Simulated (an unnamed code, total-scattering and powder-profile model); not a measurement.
# Reading a pair distribution function

The sample is crystalline NaMnBr3. Simulated PDF in the usual small-box form: Gaussian pair peaks weighted by bi bj/⟨b⟩² (atomic numbers for X-rays), the baseline −4πρ₀r, resolution damping and a Fourier cut at Qmax. Settings: X-ray weights (bi = Z), Uiso Br 0.006, Mn 0.0084, Na 0.0112 Å², Qmax 24 Å⁻¹, Qdamp 0.03 Å⁻¹, Qbroad 0.017 Å⁻¹, δ₂ 1 Å², r up to 12.0 Å.

| r (Å) | G (Å⁻²) |
| --- | --- |
| 0.90 | -0.40 |
| 1.10 | -0.50 |
| 1.20 | -0.52 |
| 1.40 | -0.63 |
| 1.50 | -0.65 |
| 1.70 | -0.75 |
| 1.80 | -0.78 |
| 2.00 | -0.86 |
| 2.20 | -0.97 |
| 2.30 | -0.92 |
| 2.50 | 1.12 |
| 2.60 | 2.45 |
| 2.80 | -0.37 |
| 3.00 | -1.32 |
| 3.10 | -1.34 |
| 3.30 | -1.40 |
| 3.40 | -1.20 |
| 3.60 | 5.12 |
| 3.70 | 7.76 |
| 3.90 | -0.17 |
| 4.10 | -1.77 |
| 4.20 | -1.82 |
| 4.40 | -1.49 |
| 4.50 | -1.26 |
| 4.70 | -1.78 |
| 4.80 | -1.97 |
| 5.00 | -1.56 |
| 5.20 | 2.13 |
| 5.30 | 1.26 |
| 5.50 | -2.07 |
| 5.60 | -1.60 |
| 5.80 | 3.21 |
| 6.00 | -0.19 |
| 6.10 | -1.74 |
| 6.30 | 4.68 |
| 6.40 | 7.66 |
| 6.60 | -0.84 |
| 6.70 | -2.58 |
| 6.90 | -3.01 |
| 7.10 | -2.83 |
| 7.20 | -1.46 |
| 7.40 | 2.97 |
| 7.50 | 0.61 |
| 7.70 | -0.15 |
| 7.90 | 1.36 |
| 8.00 | -0.71 |
| 8.20 | 3.62 |
| 8.30 | 3.85 |
| 8.50 | -2.27 |
| 8.60 | -2.59 |
| 8.80 | -2.80 |
| 9.00 | -0.70 |
| 9.10 | -0.78 |
| 9.30 | -1.41 |
| 9.40 | -0.27 |
| 9.60 | 1.53 |
| 9.70 | 7.14 |
| 9.90 | 2.75 |
| 10.10 | -3.92 |
| 10.20 | -4.09 |
| 10.40 | -2.28 |
| 10.50 | -2.02 |
| 10.70 | 1.04 |
| 10.90 | 1.45 |
| 11.00 | 3.18 |
| 11.20 | 0.53 |
| 11.30 | -2.72 |
| 11.50 | -2.00 |
| 11.60 | 1.51 |
| 11.80 | 1.41 |

**Question.** Assign the peaks at low r and give the coordination.

| maximum (Å) | G (Å⁻²) | heaviest pairs near it |
| --- | --- | --- |
| 2.61 | 2.5 | Br–Mn 2.611 Å, 2 per Br on average |
| 3.69 | 7.8 | Br–Br 3.692 Å, 8 per Br on average; Br–Na 3.692 Å, 4 per Br on average |

Weights bi bj/⟨b⟩² an atom pair: Br–Br 1.54, Br–Mn 1.10, Br–Na 0.48, Mn–Mn 0.79, Mn–Na 0.35, Na–Na 0.15.

Below the shortest distance G follows −4πρ₀r with ρ₀ = 0.0351 Å⁻³, a slope of -0.441 Å⁻³. The cut at Qmax adds ripples of period 2π/Qmax = 0.26 Å.

The structure:

Space group Pm-3m (no. 221), a = 5.2217 Å.

| site | atom | x | y | z |
| --- | --- | --- | --- | --- |
| 3c | Br | 0 | 1/2 | 1/2 |
| 1b | Mn | 1/2 | 1/2 | 1/2 |
| 1a | Na | 0 | 0 | 0 |

The structure is made up (other elements in a known structure type) and was relaxed with DFT (PBEsol) in that symmetry; it need not be stable.

Measured cost: 7.7 s on 4 threads of Arm Neoverse V2, shared host (unnamed code, cell relaxation, PBEsol, spin-polarised, NaMnBr3, 5 atoms, k-mesh 5×5×5, cutoff 420 eV).

[A formula made up here can match a known compound.]
